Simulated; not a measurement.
Below: the transmission against energy of linear Re chain.

Level of theory: DFT PBE, plane waves, PAW; transmission of a junction in a chain. Settings: stretch of the bond 0.7 Å, cutoff 420 eV, 1×1×5 k-mesh, smearing width 0.05 eV, collinear spin, PAW set soft 2, starting moments 1.58 1.58 1.58 1.58 1.58 1.58 1.58 1.58 1.58 1.58 1.58 1.58 μB. The run is spin-polarised, with a total moment of 10.45 μB a cell (absolute 32.42). The program's warnings: other magnetic order, seeded moment not kept and xc potential rough in thin density. The program calls the step of the lead's Hamiltonian too large. The largest term of its error estimate for the conductance is 412 %. Spin-orbit coupling is left out.

Transmission against energy, zero at the Fermi level:

```tsv
energy (eV)	spin up	spin down
-2.00	1.28	0.921
-1.90	1.21	0.940
-1.79	1.54	0.955
-1.69	1.36	0.976
-1.58	1.49	1.02
-1.48	1.68	1.15
-1.37	1.97	1.37
-1.33	2.07	1.44
-1.23	1.72	1.50
-1.12	1.65	1.36
-1.02	1.62	1.21
-0.92	1.47	1.12
-0.81	1.32	1.08
-0.70	1.21	1.08
-0.60	1.16	1.18
-0.49	1.12	0.935
-0.39	1.11	0.865
-0.28	1.11	1.01
-0.18	1.12	1.24
-0.07	1.14	1.66
-0.01	1.16	2.01
0.07	1.19	2.25
0.17	1.21	2.29
0.28	1.02	2.26
0.38	0.551	2.38
0.48	0.813	2.70
0.59	2.09	2.94
0.69	1.78	2.52
0.80	1.97	2.16
0.91	2.13	1.94
0.94	2.37	1.90
1.01	2.00	1.85
1.11	1.94	1.84
1.22	1.92	1.80
1.36	2.07	1.55
1.47	2.36	1.65
1.57	2.70	1.90
1.68	2.87	2.08
1.71	2.88	2.13
1.78	0.929	2.23
1.89	0.971	2.56
1.99	0.995	2.66
```

In doubt: warnings of the run leave room for a lower electronic state, so energies may not be the lowest and differences between runs may mislead.

Q: Describe the result.

Each channel passes at most one electron wave, so a value between whole numbers means that at least one channel is partly reflected. The transmission at the Fermi level comes to 1.16 (spin up) and 2.03 (spin down).

The run (SCF, transmission and DOS, PBE, spin-polarised, Re, 12 atoms, k-mesh 1×1×5, cutoff 420 eV) took 93 s on 4 threads of Arm Neoverse V2, shared host.

[Logs are printed without paths, hosts, clocks, repeated set-up lines and the standing remarks that a program may print on its own settings, such as how far it seeks lower states.]

[Hosts, paths, dates, database ids (printed as entryN), source tags and the programs' standing remarks are cut or masked in the printed files.]
